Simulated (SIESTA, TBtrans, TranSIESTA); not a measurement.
# Transport through 11 atomic layers of InP(001), P-terminated, between Al(100) leads (relaxed at zero bias, lead layers held)

Aim: how much does the transmission of 11 atomic layers of InP(001), P-terminated, between Al(100) leads (relaxed at zero bias, lead layers held) hang on the level of theory, and what does each level cost? The current runs along the third cell vector; the first and last atoms are layers of the leads.

Calculated with SIESTA 5.4.2, TranSIESTA 5.4.2 and TBtrans 5.4.2; PBE, numerical atomic orbitals (DZP), PseudoDojo norm-conserving files converted to PSML; other levels are named step by step, in the first sound run; inputs show where later runs differ.

### 1. Starting point

The cell holds 37 atoms: 26 Al, 6 P and 5 In. Its edges and angles: a = 4.040 Å, b = 4.040 Å, c = 42.135 Å, α = 90.0°, β = 90.0°, γ = 90.0°. Regions: left electrode layer, 8 atoms (8 Al); scattering region, 21 atoms (10 Al, 6 P and 5 In); right electrode layer, 8 atoms (8 Al). The structure's axis is c.

### 2. Relaxing the channel

The cell was put together by a script, and a conductance hangs on how the channel binds, so the channel relaxes first, in a cell of fixed length. The input lists the atoms that are held; the electrode layers are among them, since they must match the electrode run.

Contents of RELAX.fdf:

```
SystemLabel RELAX
NumberOfAtoms 37
NumberOfSpecies 3
%block ChemicalSpeciesLabel
  1 13 Al
  2 15 P
  3 49 In
%endblock ChemicalSpeciesLabel
LatticeConstant 1.0 Ang
%block LatticeVectors
  4.040000 0.000000 0.000000
  0.000000 4.040000 0.000000
  0.000000 0.000000 42.135454
%endblock LatticeVectors
AtomicCoordinatesFormat Ang
%block AtomicCoordinatesAndAtomicSpecies
  0.000000 0.000000 1.010000 1
  2.020000 2.020000 1.010000 1
  2.020000 0.000000 3.030000 1
  0.000000 2.020000 3.030000 1
  0.000000 0.000000 5.050000 1
  2.020000 2.020000 5.050000 1
  2.020000 0.000000 7.070000 1
  0.000000 2.020000 7.070000 1
  0.000000 0.000000 9.090000 1
  2.020000 2.020000 9.090000 1
  2.020000 0.000000 11.110000 1
  0.000000 2.020000 11.110000 1
  0.000000 0.000000 12.330328 2
  2.020000 0.000000 13.875808 3
  2.020000 2.020000 15.421288 2
  0.000000 2.020000 16.966767 3
  0.000000 0.000000 18.512247 2
  2.020000 0.000000 20.057727 3
  2.020000 2.020000 21.603207 2
  0.000000 2.020000 23.148687 3
  0.000000 0.000000 24.694167 2
  2.020000 0.000000 26.239647 3
  2.020000 2.020000 27.785127 2
  2.020000 0.000000 29.005454 1
  0.000000 2.020000 29.005454 1
  0.000000 0.000000 31.025454 1
  2.020000 2.020000 31.025454 1
  2.020000 0.000000 33.045454 1
  0.000000 2.020000 33.045454 1
  0.000000 0.000000 35.065454 1
  2.020000 2.020000 35.065454 1
  2.020000 0.000000 37.085454 1
  0.000000 2.020000 37.085454 1
  0.000000 0.000000 39.105454 1
  2.020000 2.020000 39.105454 1
  2.020000 0.000000 41.125454 1
  0.000000 2.020000 41.125454 1
%endblock AtomicCoordinatesAndAtomicSpecies
XC.Functional GGA
XC.Authors PBE
PAO.BasisSize DZP
PAO.EnergyShift 0.01 Ry
PAO.SplitNorm 0.15
Mesh.Cutoff 250 Ry
ElectronicTemperature 800 K
Spin non-polarized
MaxSCFIterations 70
SCF.MustConverge true
SCF.DM.Tolerance 0.001
SCF.H.Tolerance 0.01 eV
SCF.Mixer.Method Pulay
SCF.Mixer.Weight 0.05
SCF.Mixer.History 10
WriteMullikenPop 1
%block kgrid.MonkhorstPack
  4 0 0 0.0
  0 4 0 0.0
  0 0 1 0.0
%endblock kgrid.MonkhorstPack
Diag.ParallelOverK true
MD.TypeOfRun Broyden
MD.Steps 16
MD.MaxForceTol 0.08 eV/Ang
MD.MaxDispl 0.15 Ang
Geometry.Must.Converge false
WriteForces true
WriteMDXmol true
%block Geometry.Constraints
  atom [1 -- 8]
  atom [30 -- 37]
%endblock Geometry.Constraints
```

The run is started by

```console
$ OMP_NUM_THREADS=1 mpirun -n 4 siesta RELAX.fdf > relax.out
```

The program printed:

```text
[set-up: chosen lines alone; mixer, timer, moment and ruler lines and repeats of a warning are left out throughout]
                           *  WELCOME TO SIESTA  *
reinit: Reading from file RELAX.fdf
reinit: System Label: RELAX
Semicore shell(s) with 10 electrons included in the valence for In
%block PAO.Basis                 # Define Basis set
# WARNING: This information might be incomplete!
Al                    2                    # Species label, number of l-shells
 n=3   0   2                         # n, l, Nzeta
   6.130      4.449
   1.000      1.000
 n=3   1   2 P   1                   # n, l, Nzeta, Polarization, NzetaPol
   7.969      5.883
   1.000      1.000
P                     2                    # Species label, number of l-shells
 n=3   0   2                         # n, l, Nzeta
   4.859      3.414
   1.000      1.000
 n=3   1   2 P   1                   # n, l, Nzeta, Polarization, NzetaPol
   6.081      4.321
   1.000      1.000
In                    4                    # Species label, number of l-shells
 n=5   0   2                         # n, l, Nzeta
   6.130      4.466
   1.000      1.000
 n=5   1   2                         # n, l, Nzeta
   8.345      6.217
   1.000      1.000
 n=4   2   1                         # n, l, Nzeta
   3.597
   1.000
 n=5   2   1                         # n, l, Nzeta
   8.345
   1.000
%endblock PAO.Basis
siesta: System type = bulk
initatomlists: Number of atoms, orbitals, and projectors:     37   506   666
redata: Spin configuration                          = none
redata: Mesh Cutoff                                 =   250.0000 Ry
redata: Max. number of SCF Iter                     =       70
Total number of electrons:   173.000000
siesta: k-grid: Number of k-points = 11
  [ 1 -- 8 ]
  [ 30 -- 37 ]
                        Begin Broyden opt. move =      0
Attempting to read DM from file... Failed...
InitMesh: MESH = 40 x 40 x 432 = 691200
InitMesh: Mesh cutoff (required, used) =   250.000   270.931 Ry
[...]
iscf     Eharris(eV)        E_KS(eV)     FreeEng(eV)     dDmax    Ef(eV) dHmax(eV)
   scf:    1   -11550.738527   -11747.549075   -11747.732996  1.663747 -4.542198 47.158608
   scf:    2    -7952.430091   -10665.895638   -10666.135644  0.386653 -3.851018250.402500
   scf:    3   -11560.642036   -11789.603460   -11789.784285  0.351724 -4.333073 25.103146
   scf:    4   -11805.382489   -11799.943582   -11800.130981  0.022715 -4.253085 11.318861
   scf:    5   -11802.900241   -11801.996288   -11802.188471  0.026368 -4.183802  4.214222
   scf:    6   -11802.937738   -11802.498202   -11802.690863  0.015642 -4.173922  3.243052
   scf:    7   -11802.853613   -11802.727047   -11802.920273  0.012473 -4.168690  3.224050
   scf:    8   -11803.124629   -11803.110434   -11803.304800  0.039083 -4.154858  3.534661
   scf:    9   -11801.262550   -11802.997128   -11803.189585  0.029761 -4.229618  5.077394
   scf:   10   -11803.418001   -11803.537183   -11803.731513  0.014241 -4.192630  0.478565
   scf:   11   -11803.338739   -11803.466548   -11803.661061  0.011097 -4.190018  2.035469
   scf:   12   -11803.596586   -11803.553941   -11803.748320  0.004433 -4.200288  0.712894
[... 140 or more further cycles, with the geometry moves between them ...]
   scf:    3   -13496.228543   -11801.117500   -11801.293177  9.248129 -4.149873 15.734859
   scf:    4   -11803.263614   -11804.486003   -11804.659195  0.038526 -4.188604  4.448689
   scf:    5   -11804.869323   -11805.020994   -11805.195314  0.010243 -4.191039  2.922043
   scf:    6   -11805.228554   -11805.142039   -11805.316023  0.008107 -4.203431  1.757445
   scf:    7   -11805.217112   -11805.190705   -11805.364377  0.006986 -4.214328  0.634979
   scf:    8   -11805.191902   -11805.197909   -11805.371424  0.004626 -4.223648  0.240748
   scf:    9   -11805.196449   -11805.198534   -11805.372140  0.001639 -4.220318  0.154171
   scf:   10   -11805.199036   -11805.198988   -11805.372617  0.000942 -4.221975  0.050858
mix: Pulay -- inversion failed, > SVD [rank/size] 3 / 9
   scf:   11   -11805.199016   -11805.199010   -11805.372636  0.000115 -4.222051  0.029846
   scf:   12   -11805.198817   -11805.198937   -11805.372577  0.000211 -4.221709  0.057903
   scf:   13   -11805.199016   -11805.199011   -11805.372657  0.000437 -4.222423  0.011747
   scf:   14   -11805.199016   -11805.199014   -11805.372659  0.000058 -4.222508  0.004542
SCF Convergence by DM+H criterion
max |DM_out - DM_in|         :     0.0000583823
max |H_out - H_in|      (eV) :     0.0045419454
SCF cycle converged after 14 iterations
[...]
siesta: E_KS(eV) =           -11805.1990
[...]
Max    0.072373    constrained
[...]
outcoor: Relaxed atomic coordinates (Ang):
[...]
siesta: Final energy (eV):
siesta:  Band Struct. =   -2104.620511
siesta:       Kinetic =    6705.981913
siesta:       Hartree =   19281.393325
siesta:         Edftu =       0.000000
siesta:       Eso     =       0.000000
siesta:    Ext. field =       0.000000
siesta:         Exch. =   -3520.507560
siesta:         Corr. =    -312.992703
siesta:     Bulk bias =       0.000000
siesta:   Exch.-corr. =   -3833.500264
siesta:  Ion-electron =  -44659.317222
siesta:       Ion-ion =   10700.243234
siesta:       Ekinion =       0.000000
siesta: D3 dispersion =       0.000000
siesta:         Total =  -11805.199014
siesta:         Fermi =      -4.222508
[...]
WARNING: BASIS_ENTHALPY and BASIS_HARRIS_ENTHALPY files are deprecated. They will be removed in future releases.
[...]
Job completed
Job completed
```

Elapsed: 17 min, on 4 MPI ranks of Arm Neoverse V2, shared host; peak memory 1.9 GiB.

The steps of the relaxation:

```csv
step,energy less that of the first step (eV)
1,0.0000
2,-0.5559
3,-1.2910
4,-1.3683
5,-1.5004
6,-1.5695
7,-1.5957
8,-1.6187
9,-1.6287
```

The atoms that moved most (Å):

```csv
atom,dx,dy,dz,length
Al24,0.000,0.000,0.338,0.338
Al11,0.000,0.000,-0.327,0.327
Al27,0.000,0.000,0.218,0.218
In14,0.000,0.000,0.211,0.211
In22,0.000,0.000,-0.208,0.208
Al25,0.000,0.000,0.190,0.190
Al9,0.000,0.000,-0.187,0.187
Al12,0.000,0.000,-0.181,0.181
```

The relaxed structure:

```cif
data_structure
_symmetry_space_group_name_H-M 'P 1'
_symmetry_Int_Tables_number 1
_cell_length_a 4.0400
_cell_length_b 4.0400
_cell_length_c 42.1355
_cell_angle_alpha 90.000
_cell_angle_beta 90.000
_cell_angle_gamma 90.000
_cell_volume 687.72
loop_
_atom_site_label
_atom_site_type_symbol
_atom_site_fract_x
_atom_site_fract_y
_atom_site_fract_z
_atom_site_occupancy
Al1 Al 0.00000 0.00000 0.02397 1
Al2 Al 0.50000 0.50000 0.02397 1
Al3 Al 0.50000 0.00000 0.07191 1
Al4 Al 0.00000 0.50000 0.07191 1
Al5 Al 0.00000 0.00000 0.11985 1
Al6 Al 0.50000 0.50000 0.11985 1
Al7 Al 0.50000 0.00000 0.16779 1
Al8 Al 0.00000 0.50000 0.16779 1
Al9 Al 0.00000 0.00000 0.21129 1
Al10 Al 0.50000 0.50000 0.21389 1
Al11 Al 0.50000 0.00000 0.25591 1
Al12 Al 0.00000 0.50000 0.25938 1
P13 P 0.00000 0.00000 0.29484 1
In14 In 0.50000 0.00000 0.33433 1
P15 P 0.50000 0.50000 0.36995 1
In16 In 0.00000 0.50000 0.40555 1
P17 P 0.00000 0.00000 0.44078 1
In18 In 0.50000 0.00000 0.47603 1
P19 P 0.50000 0.50000 0.51127 1
In20 In 0.00000 0.50000 0.54652 1
P21 P 0.00000 0.00000 0.58214 1
In22 In 0.50000 0.00000 0.61781 1
P23 P 0.50000 0.50000 0.65742 1
Al24 Al 0.50000 0.00000 0.69642 1
Al25 Al 0.00000 0.50000 0.69290 1
Al26 Al 0.00000 0.00000 0.73870 1
Al27 Al 0.50000 0.50000 0.74150 1
Al28 Al 0.50000 0.00000 0.78585 1
Al29 Al 0.00000 0.50000 0.78618 1
Al30 Al 0.00000 0.00000 0.83221 1
Al31 Al 0.50000 0.50000 0.83221 1
Al32 Al 0.50000 0.00000 0.88015 1
Al33 Al 0.00000 0.50000 0.88015 1
Al34 Al 0.00000 0.00000 0.92809 1
Al35 Al 0.50000 0.50000 0.92809 1
Al36 Al 0.50000 0.00000 0.97603 1
Al37 Al 0.00000 0.50000 0.97603 1
```

Numbers from this step:

| Item | Value |
| --- | --- |
| free energy | -11805.3727 eV |
| Fermi energy | -4.223 eV |
| orbitals | 506 |
| largest force component on a free atom | 0.07237 eV/Å |
| geometry steps | 10 |

The path lists 9 of the run's 10 geometries; the energy of the last one is missing from the table. From the first geometry to the last the energy changes by -1.63 eV.

### 3. The electrode

This step: PBE, numerical atomic orbitals (DZP), PseudoDojo norm-conserving files converted to PSML; periodic bulk run (SIESTA 5.4.2).

System of this step: principal layer of the lead. The structure is cubic, space group Fm-3m (No. 225). Conventional cell: a = 4.040 Å, b = 4.040 Å, c = 4.040 Å, α = 90.00°, β = 90.00°, γ = 90.00°. Al has 12 Al at 2.86 Å nearest.

First the electrode alone: a periodic run of one principal layer, saved for the self-energies. Its Fermi level is the reference for all that follows.

Contents of ELEC.fdf:

```
SystemLabel ELEC
NumberOfAtoms 8
NumberOfSpecies 3
%block ChemicalSpeciesLabel
  1 13 Al
  2 15 P
  3 49 In
%endblock ChemicalSpeciesLabel
LatticeConstant 1.0 Ang
%block LatticeVectors
  4.040000 0.000000 0.000000
  0.000000 4.040000 0.000000
  0.000000 0.000000 8.080000
%endblock LatticeVectors
AtomicCoordinatesFormat Ang
%block AtomicCoordinatesAndAtomicSpecies
  0.000000 0.000000 1.010000 1
  2.020000 2.020000 1.010000 1
  2.020000 0.000000 3.030000 1
  0.000000 2.020000 3.030000 1
  0.000000 0.000000 5.050000 1
  2.020000 2.020000 5.050000 1
  2.020000 0.000000 7.070000 1
  0.000000 2.020000 7.070000 1
%endblock AtomicCoordinatesAndAtomicSpecies
XC.Functional GGA
XC.Authors PBE
PAO.BasisSize DZP
PAO.EnergyShift 0.01 Ry
PAO.SplitNorm 0.15
Mesh.Cutoff 250 Ry
ElectronicTemperature 300 K
Spin non-polarized
MaxSCFIterations 200
SCF.MustConverge true
SCF.DM.Tolerance 0.0001
SCF.H.Tolerance 0.001 eV
SCF.Mixer.Method Pulay
SCF.Mixer.Weight 0.05
SCF.Mixer.History 10
WriteMullikenPop 1
%block kgrid.MonkhorstPack
  6 0 0 0.0
  0 6 0 0.0
  0 0 12 0.0
%endblock kgrid.MonkhorstPack
Diag.ParallelOverK true
TS.HS.Save true
TS.DE.Save true
```

The run is started by

```console
$ OMP_NUM_THREADS=1 mpirun -n 4 siesta ELEC.fdf > dzp.lead.out
```

The program printed:

```text
[set-up: chosen lines alone; mixer, timer, moment and ruler lines and repeats of a warning are left out throughout]
                           *  WELCOME TO SIESTA  *
reinit: Reading from file ELEC.fdf
reinit: System Label: ELEC
Semicore shell(s) with 10 electrons included in the valence for In
%block PAO.Basis                 # Define Basis set
# WARNING: This information might be incomplete!
Al                    2                    # Species label, number of l-shells
 n=3   0   2                         # n, l, Nzeta
   6.130      4.449
   1.000      1.000
 n=3   1   2 P   1                   # n, l, Nzeta, Polarization, NzetaPol
   7.969      5.883
   1.000      1.000
P                     2                    # Species label, number of l-shells
 n=3   0   2                         # n, l, Nzeta
   4.859      3.414
   1.000      1.000
 n=3   1   2 P   1                   # n, l, Nzeta, Polarization, NzetaPol
   6.081      4.321
   1.000      1.000
In                    4                    # Species label, number of l-shells
 n=5   0   2                         # n, l, Nzeta
   6.130      4.466
   1.000      1.000
 n=5   1   2                         # n, l, Nzeta
   8.345      6.217
   1.000      1.000
 n=4   2   1                         # n, l, Nzeta
   3.597
   1.000
 n=5   2   1                         # n, l, Nzeta
   8.345
   1.000
%endblock PAO.Basis
siesta: System type = bulk
initatomlists: Number of atoms, orbitals, and projectors:      8   104   144
redata: Spin configuration                          = none
redata: Mesh Cutoff                                 =   250.0000 Ry
redata: Max. number of SCF Iter                     =      200
Total number of electrons:    24.000000
siesta: k-grid: Number of k-points = 240
Attempting to read DM from file... Failed...
InitMesh: MESH = 40 x 40 x 80 = 128000
InitMesh: Mesh cutoff (required, used) =   250.000   270.931 Ry
[...]
iscf     Eharris(eV)        E_KS(eV)     FreeEng(eV)     dDmax    Ef(eV) dHmax(eV)
   scf:    1     -481.147453     -503.927967     -503.934784  1.649032 -4.636095  0.067310
   scf:    2     -503.929776     -503.928872     -503.935675  0.001825 -4.638046  0.063763
   scf:    3     -503.944680     -503.936961     -503.943513  0.031350 -4.674438  0.000718
   scf:    4     -503.936961     -503.936961     -503.943513  0.000088 -4.674454  0.000393
SCF Convergence by DM+H criterion
max |DM_out - DM_in|         :     0.0000877021
max |H_out - H_in|      (eV) :     0.0003925627
SCF cycle converged after 4 iterations
[...]
siesta: E_KS(eV) =             -503.9370
[...]
Max    0.000000    constrained
[...]
siesta: Final energy (eV):
siesta:  Band Struct. =    -218.886643
siesta:       Kinetic =     184.733382
siesta:       Hartree =       0.758934
siesta:         Edftu =       0.000000
siesta:       Eso     =       0.000000
siesta:    Ext. field =       0.000000
siesta:         Exch. =    -201.165648
siesta:         Corr. =     -34.619771
siesta:     Bulk bias =       0.000000
siesta:   Exch.-corr. =    -235.785420
siesta:  Ion-electron =    -168.999287
siesta:       Ion-ion =    -284.644571
siesta:       Ekinion =       0.000000
siesta: D3 dispersion =       0.000000
siesta:         Total =    -503.936961
siesta:         Fermi =      -4.674454
[...]
WARNING: BASIS_ENTHALPY and BASIS_HARRIS_ENTHALPY files are deprecated. They will be removed in future releases.
[...]
Mulliken Atomic Populations:
Atom #   charge [q] valence [e]  Species
     1     0.000000    3.000000  Al
     2     0.000000    3.000000  Al
     3     0.000000    3.000000  Al
     4    -0.000000    3.000000  Al
     5     0.000000    3.000000  Al
     6    -0.000000    3.000000  Al
     7    -0.000000    3.000000  Al
     8    -0.000000    3.000000  Al
--------------------
 Total     0.000000
[...]
Job completed
Job completed
```

Run time: 14 s. Hardware: 4 MPI ranks; peak memory 0.9 GiB.

Numbers from this step:

- free energy: -503.9435 eV
- Fermi energy: -4.674 eV
- orbitals: 104
- largest coupling past the next principal layer: 0 eV

SIESTA lists orbital radii in bohr. The longest on the lead's atoms, 7.97 bohr, is 4.22 Å, so two such orbitals overlap up to 8.43 Å; the nearest atoms of layers two apart are 10.30 Å apart. The projectors of the pseudopotentials let the Hamiltonian reach a little farther than the overlap.

A principal layer may touch only the next one. The stored Hamiltonian has no element past the next layer.

(Continued in part 2 of 4.)

[Logs are printed without paths, hosts, clocks, repeated set-up lines and the standing remarks that a program may print on its own settings, such as how far it seeks lower states.]

[Hosts, paths, dates, database ids (printed as entryN), source tags and the programs' standing remarks are cut or masked in the printed files.]

[The hand estimate by Mott's formula is printed only where it lies within 25 % of the full integral.]
